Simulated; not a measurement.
Computed results, one entry a study.

```
! title: BN on PtSe2: bands of a van der Waals stack
! method: DFT, PBEsol, plane-wave PAW, default files, scalar-relativistic
! program: unnamed code
! settings of one run: cutoff 420 eV, 6×6×1 k-mesh, Fermi-Dirac occupations, smearing width 0.02 eV, photon energies (21.2, 150, 1486.7, 5950) eV, gaussian fwhm 0.3 eV, lorentzian fwhm at zero 0.05 eV, sample temperature 77 K, light unpolarised, analyser angle 54.7 deg from the beam (unpolarised) or the polarisation (linear), emission gaussian fwhm 0.2 eV, DOS method Gaussian, spectral half width 0.08 eV, supercell matrix ([3, 3, 0], [-3, 0, 0], [0, 0, 1]), paw, dipole on, PAW set soft 2
! cost: 3 runs, 7 min in all on 8 threads of Arm Neoverse V2, shared host (the runs of this entry)
! notes: The program’s warnings: structure snapped to symmetry and xc potential rough in thin density. Spin–orbit coupling is left out, which matters for the heavy atoms here. Semilocal Kohn–Sham gaps are too small.
! least gap of the main run, on its meshes and path: 1.32 eV
! ionisation potential, upper and lower face: 5.42 and 5.69 eV
! strongest listed peak within 13 eV of the zero, at 1486.7 eV: 2.4 eV binding, mostly Pt 5d
! strongest listed peak within 13 eV of the zero, at 21.2 eV: 5.0 eV binding, led by Pt 5d
! Pt 5d centre of the filled part: -3.59 eV (8.7 states an atom)
CELL_PARAMETERS angstrom
7.47656 0.00000 0.00000
-3.73828 6.47489 0.00000
0.00000 0.00000 19.88100
ATOMIC_POSITIONS crystal
N 0.27789 0.88894 0.64769
N 0.27786 0.55572 0.64511
N 0.61105 0.88894 0.64769
N 0.27786 0.22213 0.64511
N 0.61110 0.55555 0.64485
N 0.94444 0.88888 0.64485
N 0.61105 0.22210 0.64769
N 0.94444 0.55555 0.64485
N 0.94427 0.22213 0.64511
B 0.16670 0.66676 0.64567
B 0.16666 0.33332 0.64419
B 0.50005 0.66676 0.64567
B 0.16670 0.99992 0.64567
B 0.50005 0.33327 0.64567
B 0.83333 0.66665 0.64470
B 0.49999 0.99998 0.64794
B 0.83322 0.33327 0.64567
B 0.83322 0.99992 0.64567
Se 0.16667 0.33333 0.48250
Se 0.16560 0.83280 0.48260
Se 0.66720 0.33440 0.48260
Se 0.66720 0.83280 0.48260
Pt 0.99993 0.99986 0.41889
Pt 0.99993 0.50007 0.41889
Pt 0.50000 0.00000 0.41946
Pt 0.50014 0.50007 0.41889
Se 0.33368 0.16632 0.35533
Se 0.33368 0.66736 0.35533
Se 0.83264 0.16632 0.35533
Se 0.83333 0.66667 0.35506
```

[Logs are printed without paths, hosts, clocks, repeated set-up lines and the standing remarks that a program may print on its own settings, such as how far it seeks lower states.]

[Hosts, paths, dates, database ids (printed as entryN), source tags and the programs' standing remarks are cut or masked in the printed files.]

[Maps of the electrostatic potential energy from the program leave out the sawtooth potential of an applied field or a dipole correction, so their vacuum need not be flat; work functions include it.]
